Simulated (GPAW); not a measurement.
# MnGa3P4 (GaP16x211 Mn2 nn): parallel and opposed starts

Aim: find out whether MnGa3P4 (GaP16x211 Mn2 nn) carries moments, and which collinear order costs least.

Program: GPAW 26.7.0. Level of theory: PBE with U = 4 eV on Mn d; plane waves with GPAW's PAW setups, scalar-relativistic. Results are calculated unless marked as measured.

## (1) The structure

Symmetry: P-4m2, No. 115, tetragonal system. Conventional cell: a = 3.854 Å, b = 3.854 Å, c = 10.902 Å, α = 90.00°, β = 90.00°, γ = 90.00°. Mn has 4 P at 2.36 Å nearest. Nearest to P lie 2 Mn at 2.36 Å and 2 Ga at 2.36 Å. Ga has 4 P at 2.36 Å nearest. Nearest to P lie 4 Ga at 2.36 Å. Ga has 4 P at 2.36 Å nearest. substitutional dopants on the host's lattice, its constants typed without a cited source, atoms not relaxed. Farther neighbours are not listed.

The cell is a made-up one and need not be a known phase.

## (2) Run 1 (ferro ++)

The parallel start comes first: it fits the smallest cell, keeps the most symmetry and shows whether parallel moments form. A Hubbard term is added for the open shell, at a value in common use.

Contents of order1.py:

```python
import json
import numpy as np
from ase import Atoms
from ase.parallel import paropen, parprint
from gpaw import GPAW

atoms = Atoms(['Mn', 'P', 'Mn', 'P', 'Ga', 'P', 'Ga', 'P', 'Ga', 'P', 'Ga', 'P', 'Ga', 'P', 'Ga', 'P'],
    cell=[[10.902, 0.0, 0.0],
         [0.0, 5.451, 0.0],
         [0.0, 0.0, 5.451]],
    scaled_positions=[[0.0, 0.0, 0.0],
         [0.125, 0.25, 0.25],
         [0.0, 0.5, 0.5],
         [0.125, 0.75, 0.75],
         [0.25, 0.0, 0.5],
         [0.375, 0.25, 0.75],
         [0.25, 0.5, 0.0],
         [0.375, 0.75, 0.25],
         [0.5, 0.0, 0.0],
         [0.625, 0.25, 0.25],
         [0.5, 0.5, 0.5],
         [0.625, 0.75, 0.75],
         [0.75, 0.0, 0.5],
         [0.875, 0.25, 0.75],
         [0.75, 0.5, 0.0],
         [0.875, 0.75, 0.25]],
    pbc=True,
    magmoms=[4.5, 0.0, 4.5, 0.0, 0.0, 0.0, 0.0, 0.0, 0.0, 0.0, 0.0, 0.0, 0.0, 0.0, 0.0, 0.0])
atoms.calc = GPAW(mode={'name': 'pw', 'ecut': 450},
    xc='PBE',
    kpts={'size': (3, 5, 5), 'gamma': True},
    occupations={'name': 'fermi-dirac', 'width': 0.05},
    convergence={'density': 1e-05, 'energy': 1e-05},
    maxiter=200,
    mixer={'name': 'pulay', 'beta': 0.05, 'nmaxold': 6, 'weight': 50},
    setups={'Mn': ':d,4.0'},
    symmetry={'tolerance': 1e-4},
    txt='order1.txt')
e = atoms.get_potential_energy(force_consistent=True)
res = {'free_energy': e, 'energy_sigma0': atoms.get_potential_energy(), 'fermi_energy': atoms.calc.get_fermi_level()}
res['moments'] = atoms.get_magnetic_moments().tolist()
res['total'] = atoms.get_magnetic_moment()
parprint('site moments (muB):', np.round(res['moments'], 3))
parprint(f"total moment: {res['total']:.3f} muB")
parprint(f'free energy: {e:.6f} eV')
atoms.calc.write('order1.gpw')
with paropen('results.json', 'w') as f:
    json.dump(res, f)
```

Command:

```console
> OMP_NUM_THREADS=1 mpirun -n 4 gpaw python order1.py > order1.log
```

Numbers of over 12 decimals in the logs are rounded to 6 here.

The program printed:

```text
site moments (muB): [ 4.125 -0.126  4.125 -0.126  0.02  -0.019  0.02  -0.019 -0.    -0.019
 -0.    -0.019  0.02  -0.126  0.02  -0.126]
total moment: 8.000 muB
free energy: -80.863452 eV

--- order1.txt ---
Input parameters:
  mode=PW(ecut=450),
  convergence={'density': 1e-05, 'energy': 1e-05},
  kpts=MonkhorstPack(size=(3, 5, 5), gamma=True),
  maxiter=200,
  mixer=Pulay(name='pulay', nmaxold=6, beta=0.05, weight=50, sigma=0.015, g_ss=None),
  occupations=Occupations(name='fermi-dirac', width=0.05),
  setups={'Mn': ':d,4.0'},
  symmetry=Symmetry(tolerance=0.0001),
  xc=XC(name='PBE')

Diagonalizing LCAO Hamiltonian
Converting LCAO to pw mode
    .--------------------------.
   /|                          |
  / |  P            P          |
 *  |                          |
 |  |       P            P     |
 |Mn|           Ga             |
 |  |        P             P   |
 |  .P--Ga---------P-Ga--------.
 | /                          /
 |/      Ga            Ga    /
 Mn-----------Ga------------*

Atoms  # Å, Bohr magnetons
|    | symbol |        x |        y |        z |    initial magnetic moments |
|----|--------|----------|----------|----------|-----------------------------|
|  0 |     Mn | 0.000000 | 0.000000 | 0.000000 | ( 0.0000,  0.0000,  4.5000) |
|  1 |      P | 1.362750 | 1.362750 | 1.362750 | ( 0.0000,  0.0000,  0.0000) |
|  2 |     Mn | 0.000000 | 2.725500 | 2.725500 | ( 0.0000,  0.0000,  4.5000) |
|  3 |      P | 1.362750 | 4.088250 | 4.088250 | ( 0.0000,  0.0000,  0.0000) |
|  4 |     Ga | 2.725500 | 0.000000 | 2.725500 | ( 0.0000,  0.0000,  0.0000) |
|  5 |      P | 4.088250 | 1.362750 | 4.088250 | ( 0.0000,  0.0000,  0.0000) |
|  6 |     Ga | 2.725500 | 2.725500 | 0.000000 | ( 0.0000,  0.0000,  0.0000) |
|  7 |      P | 4.088250 | 4.088250 | 1.362750 | ( 0.0000,  0.0000,  0.0000) |
|  8 |     Ga | 5.451000 | 0.000000 | 0.000000 | ( 0.0000,  0.0000,  0.0000) |
|  9 |      P | 6.813750 | 1.362750 | 1.362750 | ( 0.0000,  0.0000,  0.0000) |
| 10 |     Ga | 5.451000 | 2.725500 | 2.725500 | ( 0.0000,  0.0000,  0.0000) |
| 11 |      P | 6.813750 | 4.088250 | 4.088250 | ( 0.0000,  0.0000,  0.0000) |
| 12 |     Ga | 8.176500 | 0.000000 | 2.725500 | ( 0.0000,  0.0000,  0.0000) |
| 13 |      P | 9.539250 | 1.362750 | 4.088250 | ( 0.0000,  0.0000,  0.0000) |
| 14 |     Ga | 8.176500 | 2.725500 | 0.000000 | ( 0.0000,  0.0000,  0.0000) |
| 15 |      P | 9.539250 | 4.088250 | 1.362750 | ( 0.0000,  0.0000,  0.0000) |

Unit cell  # Å
| periodic |         x |        y |        z |   lengths |    angles |
|----------|-----------|----------|----------|-----------|-----------|
|      yes | 10.902000 | 0.000000 | 0.000000 | 10.902000 | 90.000000 |
|      yes |  0.000000 | 5.451000 | 0.000000 |  5.451000 | 90.000000 |
|      yes |  0.000000 | 0.000000 | 5.451000 |  5.451000 | 90.000000 |

Number of symmetries: 8

BZ-sampling:
  Number of BZ points: 75
  Number of IBZ points: 12

  Monkhorst-Pack size: [3, 5, 5]
  Monkhorst-Pack shift: [0, 0, 0]

K-points  # in reciprocal-cell coordinates
|     |                                coordinates |     weight |
|-----|--------------------------------------------|------------|
|   0 | (  0.00000000,   0.00000000,   0.00000000) | 0.01333333 |
|   1 | (  0.00000000,   0.20000000,   0.00000000) | 0.05333333 |
|   2 | (  0.00000000,   0.20000000,   0.20000000) | 0.05333333 |
|   3 | (  0.00000000,   0.40000000,   0.00000000) | 0.05333333 |
|   4 | (  0.00000000,   0.40000000,   0.20000000) | 0.10666667 |
|   5 | (  0.00000000,   0.40000000,   0.40000000) | 0.05333333 |
|   6 | (  0.33333333,   0.00000000,   0.00000000) | 0.02666667 |
|   7 | (  0.33333333,   0.20000000,   0.00000000) | 0.10666667 |
|   8 | (  0.33333333,   0.20000000,   0.20000000) | 0.10666667 |
|   9 | (  0.33333333,   0.40000000,   0.00000000) | 0.10666667 |
| ... |                                            |            |
|  11 | (  0.33333333,   0.40000000,   0.40000000) | 0.10666667 |

Plane wave coefficients: 7047
Cutoff: 450.000000 eV

Spin-components: 2 (collinear spins)
Bands:           63
Projectors:      82
Spin-degeneracy: 1
Datatype:        complex128

Parallelization:
  kpt:    4
  domain: 1
  band:   1

Density:
  Valence electrons: 88.0
  Components: 2
  Grid points: [54 27 27]
  Charge: 0.0  # |e|

Potential:
  Grid points: [54 27 27]

species:
  Mn:
    name:    Manganese
    Z:       25.0
    valence: 15
    core:    10
    charge:  0.0  # [|e|]
    Hubbard: {U: 4.0,  # eV
              l: 2,
              scale: True}
    compensation charges:
      type: gauss
      rc: 0.38  # [Å]
      lmax: 2
    cutoffs:
      filter: 2.14  # [Å]
      core: 0.86  # [Å]
    projectors
    | kind |    occ | energy [eV] | rcut [Å] |
    |------|--------|-------------|----------|
    |   3s |  2.000 |     -85.859 |    1.275 |
    |   4s |  2.000 |      -5.106 |    1.275 |
    |   3p |  6.000 |     -54.597 |    1.281 |
    |   4p |  0.000 |      -1.371 |    1.281 |
    |   3d |  5.000 |      -6.771 |    1.138 |
    |    d |        |      20.441 |    1.138 |

    Using partial waves for Mn as LCAO basis

  P:
    name:    Phosphorus
    Z:       15.0
    valence: 5
    core:    10
    charge:  0.0  # [|e|]
    compensation charges:
      type: gauss
      rc: 0.30  # [Å]
      lmax: 2
    cutoffs:
      filter: 1.69  # [Å]
      core: 1.81  # [Å]
    projectors
    | kind |    occ | energy [eV] | rcut [Å] |
    |------|--------|-------------|----------|
    |   3s |  2.000 |     -13.968 |    0.953 |
    |   3p |  3.000 |      -5.506 |    0.953 |
    |    s |        |      13.244 |    0.953 |
    |    p |        |      21.705 |    0.953 |
    |    d |        |       0.000 |    0.953 |

    Using partial waves for P as LCAO basis

  Ga:
    name:    Gallium
    Z:       31.0
    valence: 3
    core:    28
    charge:  0.0  # [|e|]
    compensation charges:
      type: gauss
      rc: 0.37  # [Å]
      lmax: 2
    cutoffs:
      filter: 2.06  # [Å]
      core: 4.17  # [Å]
    projectors
    | kind |    occ | energy [eV] | rcut [Å] |
    |------|--------|-------------|----------|
    |   4s |  2.000 |      -8.945 |    1.164 |
    |   4p |  1.000 |      -2.580 |    1.164 |
    |    s |        |      18.266 |    1.164 |
    |    p |        |      24.631 |    1.164 |
    |    d |        |       0.000 |    1.164 |

    Using partial waves for Ga as LCAO basis

Reference energy: -454759.514589  # eV

eigensolver:
  PPCG
  Converge bands: occupied
  niter=2

density mixing:
  Pulay-Mixer
  Linear mixing parameters: 0.05
  Old densities: 6
  Fourier metric: weight=50, sigma=0.015

occupation numbers:
  Fermi-Dirac:
    width: 0.0500  # eV

poisson solver:
  ecut: 3600.000000  # eV

xc functional:
  name: PBE with 2 nearest neighbor stencil

convergence criteria:
- Maximum integral of absolute [dens]ity change: 1e-05 electrons / valence electron
- Maximum [total energy] change in last 3 cyles: 1e-05 eV / valence electron
- Maximum integral of absolute [eigenst]ate change: 4e-08 eV^2 / valence electron
maximum number of iterations: 200

SCF iterations
|iter     |      energy | eigst |  dens |  magmom |
|---------|-------------|-------|-------|---------|
|iter:   1|       0s |  -81.818076 | +0.17 |       |  +9.0184|
|iter:   2|       4s |  -81.696161 | -1.23 | -0.90 |  +8.9677|
|iter:   3|       7s |  -80.891614 | -1.45 | -0.94 |  +8.7138|
|iter:   4|      10s |  -80.951159 | -1.28 | -1.12 |  +8.3092|
|iter:   5|      14s |  -80.921208 | -2.28 | -1.44 |  +8.2391|
|iter:   6|      17s |  -80.941712 | -2.79 | -1.53 |  +8.0701|
|iter:   7|      20s |  -80.853800 | -2.19 | -1.69 |  +8.0351|
|iter:   8|      23s |  -80.851136 | -2.95 | -2.17 |  +8.0361|
|iter:   9|      27s |  -80.853008 | -3.89 | -2.30 |  +8.0086|
|iter:  10|      30s |  -80.853383 | -4.19 | -2.46 |  +8.0058|
|iter:  11|      33s |  -80.853477c| -5.00 | -2.70 |  +8.0040|
|iter:  12|      37s |  -80.854043c| -4.58 | -2.76 |  +8.0001|
|iter:  13|      40s |  -80.854076c| -5.63 | -3.07 |  +7.9991|
|iter:  14|      43s |  -80.854097c| -6.64 | -3.15 |  +7.9990|
|iter:  15|      47s |  -80.854180c| -5.70 | -3.18 |  +8.0003|
|iter:  16|      50s |  -80.854186c| -6.86 | -3.48 |  +8.0003|
|iter:  17|      53s |  -80.854202c| -6.69 | -3.52 |  +8.0004|
|iter:  18|      57s |  -80.854214c| -6.66 | -3.63 |  +8.0004|
|iter:  19|      58s |  -80.854214c| -7.80c| -3.76 |  +8.0004|
|iter:  20|      62s |  -80.854221c| -7.04 | -3.76 |  +8.0005|
|iter:  21|      65s |  -80.854223c| -7.35 | -3.91 |  +8.0005|
|iter:  22|      68s |  -80.854225c| -7.35 | -4.01 |  +8.0004|
|iter:  23|      70s |  -80.854225c| -8.13c| -4.22 |  +8.0004|
|iter:  24|      71s |  -80.854225c| -8.11c| -4.27 |  +8.0003|
|iter:  25|      73s |  -80.854225c| -8.29c| -4.29 |  +8.0003|
|iter:  26|      75s |  -80.854226c| -7.99c| -4.33 |  +8.0003|
|iter:  27|      78s |  -80.854226c| -7.51c| -4.47 |  +8.0002|
|iter:  28|      80s |  -80.854226c| -8.34c| -5.00 |  +8.0002|
|iter:  29|      81s |  -80.854226c| -8.49c| -5.26c|  +8.0002|

Converged in 29 steps
Energy contributions relative to reference atoms: (reference = -454759.514589)

Energy contributions:
  Kinetic:         202.621253
  Coulomb:        -177.193249
  Zero:              0.271082
  External:          0.000000
  Xc:             -106.544087
  Entropy:          -0.018451
  Spinorbit:         0.000000
  ----------------------------
  Free energy:     -80.863452
  Extrapolated:    -80.854226

dipole moment: (-48.786593, -53.869895, -53.869895)  # |e|*Ang

Total magnetic moment: (0.000000, 0.000000, 8.000221)

Local magnetic moments
|        x |        y |         z |
|----------|----------|-----------|
| 0.000000 | 0.000000 |  4.125335 |  # Mn   0
| 0.000000 | 0.000000 | -0.126152 |  # P    1
| 0.000000 | 0.000000 |  4.125337 |  # Mn   2
| 0.000000 | 0.000000 | -0.126152 |  # P    3
| 0.000000 | 0.000000 |  0.020031 |  # Ga   4
| 0.000000 | 0.000000 | -0.019219 |  # P    5
| 0.000000 | 0.000000 |  0.020031 |  # Ga   6
| 0.000000 | 0.000000 | -0.019219 |  # P    7
| 0.000000 | 0.000000 | -0.000433 |  # Ga   8
| 0.000000 | 0.000000 | -0.019219 |  # P    9
| 0.000000 | 0.000000 | -0.000433 |  # Ga  10
| 0.000000 | 0.000000 | -0.019219 |  # P   11
| 0.000000 | 0.000000 |  0.020031 |  # Ga  12
| 0.000000 | 0.000000 | -0.126152 |  # P   13
| 0.000000 | 0.000000 |  0.020031 |  # Ga  14
| 0.000000 | 0.000000 | -0.126152 |  # P   15

Fermi level: 4.799
Eigenvalues  # (at kpt = [0.000, 0.000, 0.000])
| band index |      eig [eV] | occ [0-1] |      eig [eV] | occ [0-1] |
|------------|---------------|-----------|---------------|-----------|
|          0 |       -76.391 |     1.000 |       -71.780 |     1.000 |
|        ... |               |           |               |           |
|         36 |         2.269 |     1.000 |         3.634 |     1.000 |
|         37 |         2.308 |     1.000 |         4.294 |     1.000 |
|         38 |         2.408 |     1.000 |         4.443 |     0.999 |
|         39 |         2.408 |     1.000 |         4.443 |     0.999 |
|         40 |         2.895 |     1.000 |         5.997 |     0.000 |
|         41 |         2.895 |     1.000 |         6.199 |     0.000 |
|         42 |         3.405 |     1.000 |         6.199 |     0.000 |
|         43 |         3.405 |     1.000 |         6.244 |     0.000 |
|         44 |         3.418 |     1.000 |         6.525 |     0.000 |
|         45 |         3.913 |     1.000 |         6.968 |     0.000 |
|         46 |         3.913 |     1.000 |         7.275 |     0.000 |
|         47 |         5.657 |     0.000 |         7.502 |     0.000 |
|         48 |         5.940 |     0.000 |         7.871 |     0.000 |
|         49 |         5.940 |     0.000 |         7.994 |     0.000 |
|         50 |         6.798 |     0.000 |         8.060 |     0.000 |
|        ... |               |           |               |           |
|         62 |         9.866 |     0.000 |         9.811 |     0.000 |

No gap
No difference between direct/indirect transitions
```

Wall time 89 s (4 MPI ranks of INTEL XEON PLATINUM 8581C at 2.30GHz (Emerald Rapids), shared host); peak memory 1.3 GiB; 5.9 min of CPU time.

Spin moment in the augmentation sphere by atom:

| atom | spin moment in the augmentation sphere (μB) |
| --- | --- |
| Mn1 | 4.13 |
| P2 | -0.13 |
| Mn3 | 4.13 |
| P4 | -0.13 |
| Ga5 | 0.02 |
| P6 | -0.02 |
| Ga7 | 0.02 |
| P8 | -0.02 |
| Ga9 | 0.00 |
| P10 | -0.02 |
| Ga11 | 0.00 |
| P12 | -0.02 |
| Ga13 | 0.02 |
| P14 | -0.13 |
| Ga15 | 0.02 |
| P16 | -0.13 |

Read from the output:

- magnetization: 8.000 μB
- final state: ferromagnetic

After 29 cycles the largest moment stands at 4.13 μB.

(Continued in part 2 of 2.)

[Logs and program files are shortened in this print: banners, set-up blocks, solver, clock and traceback lines can be left out without a mark of their own.]

[Logs are printed without paths, hosts, clocks, repeated set-up lines and the standing remarks that a program may print on its own settings, such as how far it seeks lower states.]

[Hosts, paths, dates, database ids (printed as entryN), source tags and the programs' standing remarks are cut or masked in the printed files.]

[Where a cell is said to come from a database of computed structures, the database is the Materials Project.]
